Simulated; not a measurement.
# Calculated records

```json
{"subject": "CaO (model cell, started as wurtzite): from the cell to its phonons", "lattice_ang": [[3.9557, 0.0, 0.0], [-1.9779, 3.4258, -0.0], [0.0, -0.0, 4.7429]], "atoms": [["Ca", 0.3333, 0.6667, 0.9375], ["Ca", 0.6667, 0.3333, 0.4375], ["O", 0.3333, 0.6667, 0.4375], ["O", 0.6667, 0.3333, 0.9375]], "method": "DFT PBEsol, scalar-relativistic, plane waves, PAW; PAW set soft_1", "program": "unnamed code", "settings_of_one_run": "cutoff 420 eV, 9×9×6 k-mesh, 3×3×2 q-mesh, fixed occupations, PAW set soft 1", "cost": "2 runs, 7.5 min in all on 4 threads of Arm Neoverse V1, shared host (the runs of this entry)", "notes": "The structure was built from a prototype and need not be the compound’s stable phase. The program’s warnings: phonon interpolation lacks quadrupole term. The relaxed cell left the space group of the starting entry, even within 0.1 Å, so it may not be the phase that the entry, or a measurement on it, describes. The program warns that the interpolation holds no quadrupole term, so branches close to Γ can be off in this crystal. The PAW files were made for PBE and serve the other functionals too. The starting cell was built on a prototype and not taken from a measurement, so the phase need not exist. With the macroscopic field of the longitudinal modes the top of the zone-centre spectrum lies at 558 cm⁻¹, against 379 cm⁻¹ without it. These are harmonic frequencies at zero temperature: anharmonic shifts, linewidths and thermal expansion are left out.", "results": {"space_group_within_0p01_a": "P6_3/mmc", "volume_per_atom": "16.1 Å³", "gap_on_the_k_mesh": "3.14 eV", "highest_optical_mode_at_the_zone_centre_no_lo_to_term": "379 cm⁻¹", "top_of_the_zone_centre_spectrum_with_the_field": "558 cm⁻¹", "lowest_optical_zone_centre_mode": "201 cm⁻¹", "mean_high_frequency_dielectric_constant": "3.40", "mean_static_dielectric_constant": "9.31", "largest_born_charge_third_of_the_trace": "2.16 e", "lowest_mode_on_the_q_mesh_acoustic_modes_at_gamma_apart": "60.2 cm⁻¹", "highest_frequency_on_the_path_or_at_a_solved_wavevector": "558 cm⁻¹", "zero_point_energy_per_atom": "55.1 meV", "heat_capacity_at_300_k": "20.9 J/(mol atoms K)", "vibrational_entropy_at_300_k": "20.5 J/(mol atoms K)", "debye_temperature_second_moment": "585 K", "imaginary_modes_on_the_3x3x2_q_mesh": "none"}}
```

[Logs are printed without paths, hosts, clocks, repeated set-up lines and the standing remarks that a program may print on its own settings, such as how far it seeks lower states.]

[Hosts, paths, dates, database ids (printed as entryN), source tags and the programs' standing remarks are cut or masked in the printed files.]
